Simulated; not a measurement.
# Cl on Sr(100): change of the work function, part 2 of 5

How does Cl on the hollow site change the work function of Sr(100) as the layer fills?

Plane-wave DFT, PBE, built-in PAW (the session's first sound run).

So far, work function, upper face (eV): step 2 (the clean slab) 2.55.

## 3. Adsorbate added, k-mesh 3×3×1, coverage 0.111 ML

System of this step: Cl/Sr(100). The cell holds 37 atoms: 36 Sr and 1 Cl. Its edges and angles: a = 12.898 Å, b = 12.898 Å, c = 27.681 Å, α = 90.0°, β = 90.0°, γ = 90.0°. Vacuum lies along c.

The clean slab as it ended is repeated in the plane and the adsorbate is set on one face; the cell's size fixes the coverage, and the k-mesh shrinks with it to keep the sampling density about even. Adsorbate and upper layers relax, since the dipole depends on the height.

File input.yaml:

```yaml
crystal:
  lattice:
    - [12.8976276888, 0.0, 0.0]
    - [0.0, 12.8976276888, 0.0]
    - [0.0, 0.0, 27.6810589772]
  atoms:
    - { symbol: Sr, position: [0.1666666667, 0.1666666667, 0.3251320698] }
    - { symbol: Sr, position: [0.0, 0.0, 0.4349544579] }
    - { symbol: Sr, position: [0.1666666667, 0.1666666667, 0.5434737739] }
    - { symbol: Sr, position: [0.0, 0.0, 0.6497496673] }
    - { symbol: Sr, position: [0.1666666667, 0.5, 0.3251320698] }
    - { symbol: Sr, position: [0.0, 0.3333333333, 0.4349544579] }
    - { symbol: Sr, position: [0.1666666667, 0.5, 0.5434737739] }
    - { symbol: Sr, position: [0.0, 0.3333333333, 0.6497496673] }
    - { symbol: Sr, position: [0.1666666667, 0.8333333333, 0.3251320698] }
    - { symbol: Sr, position: [0.0, 0.6666666667, 0.4349544579] }
    - { symbol: Sr, position: [0.1666666667, 0.8333333333, 0.5434737739] }
    - { symbol: Sr, position: [0.0, 0.6666666667, 0.6497496673] }
    - { symbol: Sr, position: [0.5, 0.1666666667, 0.3251320698] }
    - { symbol: Sr, position: [0.3333333333, 0.0, 0.4349544579] }
    - { symbol: Sr, position: [0.5, 0.1666666667, 0.5434737739] }
    - { symbol: Sr, position: [0.3333333333, 0.0, 0.6497496673] }
    - { symbol: Sr, position: [0.5, 0.5, 0.3251320698] }
    - { symbol: Sr, position: [0.3333333333, 0.3333333333, 0.4349544579] }
    - { symbol: Sr, position: [0.5, 0.5, 0.5434737739] }
    - { symbol: Sr, position: [0.3333333333, 0.3333333333, 0.6497496673] }
    - { symbol: Sr, position: [0.5, 0.8333333333, 0.3251320698] }
    - { symbol: Sr, position: [0.3333333333, 0.6666666667, 0.4349544579] }
    - { symbol: Sr, position: [0.5, 0.8333333333, 0.5434737739] }
    - { symbol: Sr, position: [0.3333333333, 0.6666666667, 0.6497496673] }
    - { symbol: Sr, position: [0.8333333333, 0.1666666667, 0.3251320698] }
    - { symbol: Sr, position: [0.6666666667, 0.0, 0.4349544579] }
    - { symbol: Sr, position: [0.8333333333, 0.1666666667, 0.5434737739] }
    - { symbol: Sr, position: [0.6666666667, 0.0, 0.6497496673] }
    - { symbol: Sr, position: [0.8333333333, 0.5, 0.3251320698] }
    - { symbol: Sr, position: [0.6666666667, 0.3333333333, 0.4349544579] }
    - { symbol: Sr, position: [0.8333333333, 0.5, 0.5434737739] }
    - { symbol: Sr, position: [0.6666666667, 0.3333333333, 0.6497496673] }
    - { symbol: Sr, position: [0.8333333333, 0.8333333333, 0.3251320698] }
    - { symbol: Sr, position: [0.6666666667, 0.6666666667, 0.4349544579] }
    - { symbol: Sr, position: [0.8333333333, 0.8333333333, 0.5434737739] }
    - { symbol: Sr, position: [0.6666666667, 0.6666666667, 0.6497496673] }
    - { symbol: Cl, position: [0.1666666667, 0.1666666667, 0.6748679302] }
kpoints:
  mp_grid: { grid: [3, 3, 1] }
hamiltonian:
  xc: pbe
scf:
  occupations: { method: fermi_dirac, width: 0.1 }
  convergence: { dr2_threshold: 1.0e-08 }
efield:
  axis: 3
  dipole_correction: true
  ramp_position: 0.97
  ramp_width: 0.06
relax:
  f_tol: 0.02
  max_steps: 60
  constraints:
    - { sites: [0, 1, 4, 5, 8, 9, 12, 13, 16, 17, 20, 21, 24, 25, 28, 29, 32, 33] }
output:
  bader: true
  write_potential: true
  write_density: true
  volumetric_format: npy
```

The run is started by

```console
> dft run input.yaml --threads 4 --pin off --max-ram 12288MiB --backend cpu --events-out ev --progress --plain --runs-dir out
```

Numbers of over 12 decimals in the logs are rounded to 6 here.

The log of the run:

```text
[...]
Crystal: 37 atoms, lattice volume = 4604.711 Å³
Basis set: ecut = 420 eV, 90077 PW (Γ), exchange–correlation on 180×180×384 points (8 copies of the dense FFT grid, shifted against one another)
Bands: 221, of which v1, the nominal top of the filled ones, is band 184 counted from 1 (183 counted from 0)
Symmetry: 8 space group operations
[...]
k-points: 3 of 9
[...]
SCF iter   1: F=—  HF=-128669.088684 eV  |F-HF|=—  |Δ(HF+E_count)|=         —  Δρ=2.54e-3  dr2=1.08e1  ethr=1.77e-3  p=0.015 e·Å  D=6.01e-4 V/Å  ΔV_dip=-0.02 eV  dr2_dipole=3.75e-1  V_vac-E_F(+/−)=2.29/2.31 eV  ⟨swp⟩=26.0  Hψ=4211  notcnv=0
[...]
SCF iter  12: F=-128668.562766 eV  HF=-128668.562766 eV  |F-HF|=2.14e-9  |Δ(HF+E_count)|=  6.26e-10  Δρ=7.53e-8  dr2=2.35e-9  ethr=2.72e-12  p=0.016 e·Å  D=6.17e-4 V/Å  ΔV_dip=-0.02 eV  dr2_dipole=5.06e-11  V_vac-E_F(+/−)=2.54/2.56 eV  ⟨swp⟩=12.3  Hψ=4385  notcnv=0
SCF 1 converged in 12 iterations: F = -128668.562766 eV  dr2 = 2.35e-9
[...]
relax step   1: F+E_penalty+E_count = -128668.56276575 eV  Δ(F+E_penalty+E_count) = +0.000e0 eV  max|allowed force component| = 2.190e-1 eV/Å  Δτ_max = 0.0000 Å  (12 SCF iters, accepted)
[...]
SCF iter   7: F=-128668.573954 eV  HF=-128668.573954 eV  |F-HF|=1.48e-9  |Δ(HF+E_count)|=   5.68e-9  Δρ=2.23e-7  dr2=4.81e-9  ethr=2.72e-12  p=0.013 e·Å  D=5.23e-4 V/Å  ΔV_dip=-0.01 eV  dr2_dipole=3.45e-12  V_vac-E_F(+/−)=2.55/2.56 eV  ⟨swp⟩=35.7  Hψ=8517  notcnv=0
SCF 2 converged in 7 iterations: F = -128668.573954 eV  dr2 = 4.81e-9
relax step   2: F+E_penalty+E_count = -128668.57395359 eV  Δ(F+E_penalty+E_count) = -1.119e-2 eV  max|allowed force component| = 2.010e-1 eV/Å  Δτ_max = 0.0369 Å  (7 SCF iters, accepted)
SCF iter   1: F=—  HF=-128668.617457 eV  |F-HF|=—  |Δ(HF+E_count)|=         —  Δρ=5.26e-4  dr2=4.12e-2  ethr=2.20e-4  p=0.013 e·Å  D=5.23e-4 V/Å  ΔV_dip=-0.01 eV  dr2_dipole=1.58e-3  V_vac-E_F(+/−)=2.55/2.56 eV  ⟨swp⟩=15.0  Hψ=1745  notcnv=0
[...]
SCF iter   8: F=-128668.609938 eV  HF=-128668.609938 eV  |F-HF|=1.47e-9  |Δ(HF+E_count)|=   4.56e-8  Δρ=2.74e-7  dr2=9.70e-9  ethr=2.72e-12  p=0.001 e·Å  D=4.58e-5 V/Å  ΔV_dip=-0.00 eV  dr2_dipole=7.75e-10  V_vac-E_F(+/−)=2.56/2.56 eV  ⟨swp⟩=19.3  Hψ=8621  notcnv=0
SCF 3 converged in 8 iterations: F = -128668.609938 eV  dr2 = 9.70e-9
relax step   3: F+E_penalty+E_count = -128668.60993778 eV  Δ(F+E_penalty+E_count) = -3.598e-2 eV  max|allowed force component| = 1.096e-1 eV/Å  Δτ_max = 0.1951 Å  (8 SCF iters, accepted)
[...]
relax step   4: F+E_penalty+E_count = -128668.62689500 eV  Δ(F+E_penalty+E_count) = -1.696e-2 eV  max|allowed force component| = 1.975e-2 eV/Å  Δτ_max = 0.1967 Å  (8 SCF iters, accepted)
SCF iter   1: F=—  HF=-128668.629860 eV  |F-HF|=—  |Δ(HF+E_count)|=         —  Δρ=2.58e-4  dr2=1.42e-2  ethr=2.29e-5  p=-0.012 e·Å  D=-4.79e-4 V/Å  ΔV_dip=0.01 eV  dr2_dipole=5.19e-4  V_vac-E_F(+/−)=2.57/2.56 eV  ⟨swp⟩=20.0  Hψ=1807  notcnv=0
[...]
SCF iter   8: F=-128668.629053 eV  HF=-128668.629053 eV  |F-HF|=2.76e-10  |Δ(HF+E_count)|=   1.42e-8  Δρ=1.28e-7  dr2=1.76e-9  ethr=2.72e-12  p=-0.017 e·Å  D=-6.69e-4 V/Å  ΔV_dip=0.02 eV  dr2_dipole=8.83e-11  V_vac-E_F(+/−)=2.58/2.56 eV  ⟨swp⟩=30.7  Hψ=8699  notcnv=0
SCF 5 converged in 8 iterations: F = -128668.629053 eV  dr2 = 1.76e-9
relax step   5: F+E_penalty+E_count = -128668.62905290 eV  Δ(F+E_penalty+E_count) = -2.158e-3 eV  max|allowed force component| = 1.367e-2 eV/Å  Δτ_max = 0.0845 Å  (8 SCF iters, accepted)
NSCF: frozen V_eff on 3 k-points
[...]
SCF converged after 8 iterations
Free energy (F): -128668.629053 eV
[...]
Internal energy: -128667.111138 eV  (E = F + TS)
E sigma→0 (E₀):  -128667.870096 eV
Entropy (-TS):   -1.517915 eV (-41.025 meV/atom)
Fermi energy:    0.848793 eV
Dipole field:    D = -0.000672 V/Å  (p = -0.017102 e·Å, saw-weighted, corrected)
Work function:   Φ+ = 2.5782 eV   Φ− = 2.5596 eV
[...]
--- Forces (eV/Å), atoms counted from 1 ---
  atom   1  Sr    -0.00000000     0.00000000     0.09434545
  atom   2  Sr    -0.01902321    -0.01902321    -0.10679401
  atom   3  Sr    -0.00000000     0.00000000     0.00916352
  atom   4  Sr     0.00582778     0.00582778     0.00482119
  atom   5  Sr     0.00000000     0.00327689     0.07929960
  atom   6  Sr    -0.01902321     0.01902321    -0.10679401
  atom   7  Sr     0.00000000    -0.00178251     0.00297341
  atom   8  Sr     0.00582778    -0.00582778     0.00482119
  atom   9  Sr     0.00000000    -0.00327689     0.07929960
  atom  10  Sr    -0.00250379     0.00000000    -0.06806512
  atom  11  Sr     0.00000000     0.00178251     0.00297341
  atom  12  Sr    -0.00398832     0.00000000     0.00046750
  atom  13  Sr     0.00327689     0.00000000     0.07929960
  atom  14  Sr     0.01902321    -0.01902321    -0.10679401
  atom  15  Sr    -0.00178251     0.00000000     0.00297341
  atom  16  Sr    -0.00582778     0.00582778     0.00482119
  atom  17  Sr     0.00033885     0.00033885     0.08023898
  atom  18  Sr     0.01902321     0.01902321    -0.10679401
  atom  19  Sr    -0.00098370    -0.00098370     0.00214395
  atom  20  Sr    -0.00582778    -0.00582778     0.00482119
  atom  21  Sr     0.00033885    -0.00033885     0.08023898
  atom  22  Sr     0.00250379     0.00000000    -0.06806512
  atom  23  Sr    -0.00098370     0.00098370     0.00214395
  atom  24  Sr     0.00398832     0.00000000     0.00046750
  atom  25  Sr    -0.00327689     0.00000000     0.07929960
  atom  26  Sr     0.00000000    -0.00250379    -0.06806512
  atom  27  Sr     0.00178251     0.00000000     0.00297341
  atom  28  Sr     0.00000000    -0.00398832     0.00046750
  atom  29  Sr    -0.00033885     0.00033885     0.08023898
  atom  30  Sr     0.00000000     0.00250379    -0.06806512
  atom  31  Sr     0.00098370    -0.00098370     0.00214395
  atom  32  Sr     0.00000000     0.00398832     0.00046750
  atom  33  Sr    -0.00033885    -0.00033885     0.08023898
  atom  34  Sr    -0.00000000     0.00000000    -0.06863603
  atom  35  Sr     0.00098370     0.00098370     0.00214395
  atom  36  Sr     0.00000000     0.00000000    -0.00152857
  atom  37  Cl    -0.00000000     0.00000000    -0.01366914
  max |Σ_I F_I| component: 1.72e-5 eV/Å
--- Band table (eV) ---
  k-point 0: bands = [... 180 lower, 0.8565, 0.8565, 0.8577, 0.8652, 0.8685, 0.8768, 0.8768, 0.9800, ... 33 higher]
  k-point 1: bands = [... 180 lower, 0.8837, 0.8862, 0.8924, 0.9054, 0.9140, 0.9218, 0.9839, 1.0020, ... 33 higher]
  k-point 2: bands = [... 180 lower, 0.5359, 0.6569, 0.7298, 0.8786, 0.9004, 0.9087, 0.9102, 1.0161, ... 33 higher]
--- Relaxed structure (5 steps of the walk, 5 accepted, 0 SCFs on fresh bases) ---
  F+E_penalty+E_count = -128668.62905290 eV   max|allowed force component| = 1.367e-2 eV/Å
  atoms:
    - { symbol: Sr, position: [0.166667, 0.166667, 0.3251320698] }
    - { symbol: Sr, position: [1.6666659794015235e-11, 1.6666659794015235e-11, 0.434954] }
    - { symbol: Sr, position: [0.166667, 0.166667, 0.538764] }
    - { symbol: Sr, position: [0.00385799, 0.00385799, 0.650213] }
    - { symbol: Sr, position: [0.166667, 0.500000, 0.3251320698] }
    - { symbol: Sr, position: [1.6666659794015235e-11, 0.333333, 0.434954] }
    - { symbol: Sr, position: [0.166667, 0.499689, 0.543536] }
    - { symbol: Sr, position: [0.00385799, 0.329475, 0.650213] }
    - { symbol: Sr, position: [0.166667, 0.833333, 0.3251320698] }
    - { symbol: Sr, position: [1.6666659794015235e-11, 0.666667, 0.434954] }
    - { symbol: Sr, position: [0.166667, 0.833644, 0.543536] }
    - { symbol: Sr, position: [0.000658969, 0.666667, 0.649832] }
    - { symbol: Sr, position: [0.500000, 0.166667, 0.3251320698] }
    - { symbol: Sr, position: [0.333333, 1.6666659794015235e-11, 0.434954] }
    - { symbol: Sr, position: [0.499689, 0.166667, 0.543536] }
    - { symbol: Sr, position: [0.329475, 0.00385799, 0.650213] }
    - { symbol: Sr, position: [0.500000, 0.500000, 0.3251320698] }
    - { symbol: Sr, position: [0.333333, 0.333333, 0.434954] }
    - { symbol: Sr, position: [0.499690, 0.499690, 0.543644] }
    - { symbol: Sr, position: [0.329475, 0.329475, 0.650213] }
    - { symbol: Sr, position: [0.500000, 0.833333, 0.3251320698] }
    - { symbol: Sr, position: [0.333333, 0.666667, 0.434954] }
    - { symbol: Sr, position: [0.499690, 0.833643, 0.543644] }
    - { symbol: Sr, position: [0.332674, 0.666667, 0.649832] }
    - { symbol: Sr, position: [0.833333, 0.166667, 0.3251320698] }
    - { symbol: Sr, position: [0.666667, 1.6666659794015235e-11, 0.434954] }
    - { symbol: Sr, position: [0.833644, 0.166667, 0.543536] }
    - { symbol: Sr, position: [0.666667, 0.000658969, 0.649832] }
    - { symbol: Sr, position: [0.833333, 0.500000, 0.3251320698] }
    - { symbol: Sr, position: [0.666667, 0.333333, 0.434954] }
    - { symbol: Sr, position: [0.833643, 0.499690, 0.543644] }
    - { symbol: Sr, position: [0.666667, 0.332674, 0.649832] }
    - { symbol: Sr, position: [0.833333, 0.833333, 0.3251320698] }
    - { symbol: Sr, position: [0.666667, 0.666667, 0.434954] }
    - { symbol: Sr, position: [0.833643, 0.833643, 0.543644] }
    - { symbol: Sr, position: [0.666667, 0.666667, 0.649729] }
    - { symbol: Cl, position: [0.166667, 0.166667, 0.693408] }
--- Bader charges: 37 sites ---
  site symbol  charge [e]  shift [e]
     0     Sr     -0.1231     0.0000
     1     Sr      0.1437     0.0000
     2     Sr      0.1496     0.0000
     3     Sr      0.0075     0.0000
     4     Sr     -0.1433     0.0000
     5     Sr      0.1437     0.0000
     6     Sr      0.2297     0.0000
     7     Sr      0.0075     0.0000
     8     Sr     -0.1432     0.0000
     9     Sr      0.1493     0.0000
    10     Sr      0.2297     0.0000
    11     Sr     -0.1389     0.0000
    12     Sr     -0.1433     0.0000
    13     Sr      0.1437     0.0000
    14     Sr      0.2297     0.0000
    15     Sr      0.0076     0.0000
    16     Sr     -0.1436     0.0000
    17     Sr      0.1437     0.0000
    18     Sr      0.1387     0.0000
    19     Sr      0.0074     0.0000
    20     Sr     -0.1436     0.0000
    21     Sr      0.1493     0.0000
    22     Sr      0.1387     0.0000
    23     Sr     -0.1389     0.0000
    24     Sr     -0.1432     0.0000
    25     Sr      0.1493     0.0000
    26     Sr      0.2297     0.0000
    27     Sr     -0.1389     0.0000
    28     Sr     -0.1436     0.0000
    29     Sr      0.1493     0.0000
    30     Sr      0.1387     0.0000
    31     Sr     -0.1389     0.0000
    32     Sr     -0.1436     0.0000
    33     Sr      0.1601     0.0000
    34     Sr      0.1387     0.0000
    35     Sr     -0.1773     0.0000
    36     Cl     -0.9823     0.0000
  estimated error of the sums over rays = 4.2e-4 e
```

It took 15 min on 4 threads of Arm Neoverse V2, shared host; peak memory 9.4 GiB; 57 min of CPU time.

This run has no spin polarisation although its electron count is odd.

The steps of the relaxation:

```tsv
step	energy less that of the first step (eV)	largest force component (eV/Å)
1	0.0000	0.2190
2	-0.0112	0.2010
3	-0.0472	0.1096
4	-0.0641	0.0198
5	-0.0663	0.0137
```

Forces are held to the 8 operations that the run works with; a distortion that breaks them can't arise in this run.

The atoms that moved most (Å):

```tsv
atom	dx	dy	dz	length
Cl37	0.000	0.000	0.513	0.513
Sr3	0.000	0.000	-0.130	0.130
Sr20	-0.050	-0.050	0.013	0.072
Sr8	0.050	-0.050	0.013	0.072
Sr16	-0.050	0.050	0.013	0.072
Sr4	0.050	0.050	0.013	0.072
Sr32	0.000	-0.008	0.002	0.009
Sr24	-0.008	0.000	0.002	0.009
```

The relaxed structure:

```cif
data_structure
_symmetry_space_group_name_H-M 'P 1'
_symmetry_Int_Tables_number 1
_cell_length_a 12.8976
_cell_length_b 12.8976
_cell_length_c 27.6811
_cell_angle_alpha 90.000
_cell_angle_beta 90.000
_cell_angle_gamma 90.000
_cell_volume 4604.71
loop_
_atom_site_label
_atom_site_type_symbol
_atom_site_fract_x
_atom_site_fract_y
_atom_site_fract_z
_atom_site_occupancy
Sr1 Sr 0.16667 0.16667 0.32513 1
Sr2 Sr 0.00000 0.00000 0.43495 1
Sr3 Sr 0.16667 0.16667 0.53876 1
Sr4 Sr 0.00386 0.00386 0.65021 1
Sr5 Sr 0.16667 0.50000 0.32513 1
Sr6 Sr 0.00000 0.33333 0.43495 1
Sr7 Sr 0.16667 0.49969 0.54354 1
Sr8 Sr 0.00386 0.32948 0.65021 1
Sr9 Sr 0.16667 0.83333 0.32513 1
Sr10 Sr 0.00000 0.66667 0.43495 1
Sr11 Sr 0.16667 0.83364 0.54354 1
Sr12 Sr 0.00066 0.66667 0.64983 1
Sr13 Sr 0.50000 0.16667 0.32513 1
Sr14 Sr 0.33333 0.00000 0.43495 1
Sr15 Sr 0.49969 0.16667 0.54354 1
Sr16 Sr 0.32948 0.00386 0.65021 1
Sr17 Sr 0.50000 0.50000 0.32513 1
Sr18 Sr 0.33333 0.33333 0.43495 1
Sr19 Sr 0.49969 0.49969 0.54364 1
Sr20 Sr 0.32948 0.32948 0.65021 1
Sr21 Sr 0.50000 0.83333 0.32513 1
Sr22 Sr 0.33333 0.66667 0.43495 1
Sr23 Sr 0.49969 0.83364 0.54364 1
Sr24 Sr 0.33267 0.66667 0.64983 1
Sr25 Sr 0.83333 0.16667 0.32513 1
Sr26 Sr 0.66667 0.00000 0.43495 1
Sr27 Sr 0.83364 0.16667 0.54354 1
Sr28 Sr 0.66667 0.00066 0.64983 1
Sr29 Sr 0.83333 0.50000 0.32513 1
Sr30 Sr 0.66667 0.33333 0.43495 1
Sr31 Sr 0.83364 0.49969 0.54364 1
Sr32 Sr 0.66667 0.33267 0.64983 1
Sr33 Sr 0.83333 0.83333 0.32513 1
Sr34 Sr 0.66667 0.66667 0.43495 1
Sr35 Sr 0.83364 0.83364 0.54364 1
Sr36 Sr 0.66667 0.66667 0.64973 1
Cl37 Cl 0.16667 0.16667 0.69341 1
```

Numbers from this step:

| Item | Value |
| --- | --- |
| energy at zero smearing | -128667.8701 eV |
| work function, upper face | 2.578 eV |
| dipole along the normal | -0.01710 e·Å |

Running mean over 3.04 Å of the planar mean; the ramp of the sawtooth is left out. The electron's electrostatic potential energy less the Fermi level by z:

```tsv
z (Å)	electron's electrostatic potential energy less the Fermi level (eV)
4	2.55
5	2.50
6	2.25
7	0.899
8	-3.17
9	-4.13
10	-4.02
11	-3.90
12	-3.89
13	-4.03
14	-4.03
15	-3.89
16	-4.09
17	-4.27
18	-4.35
19	-3.41
20	0.697
21	2.20
22	2.53
23	2.57
24	2.58
```

The relaxation took 5 steps and lowered the energy by 0.066 eV; the largest force on the free atoms ends at 0.014 eV/Å.

The covered face has 2.58 eV, +0.02 eV against the clean one; the bare back face has moved by -0.01 eV, a measure of how thin the slab is.

(Continued in part 3 of 5.)

[Logs are printed without paths, hosts, clocks, repeated set-up lines and the standing remarks that a program may print on its own settings, such as how far it seeks lower states.]

[Hosts, paths, dates, database ids (printed as entryN), source tags and the programs' standing remarks are cut or masked in the printed files.]

[Maps of the electrostatic potential energy from the program leave out the sawtooth potential of an applied field or a dipole correction, so their vacuum need not be flat; planar profiles and work functions include it.]
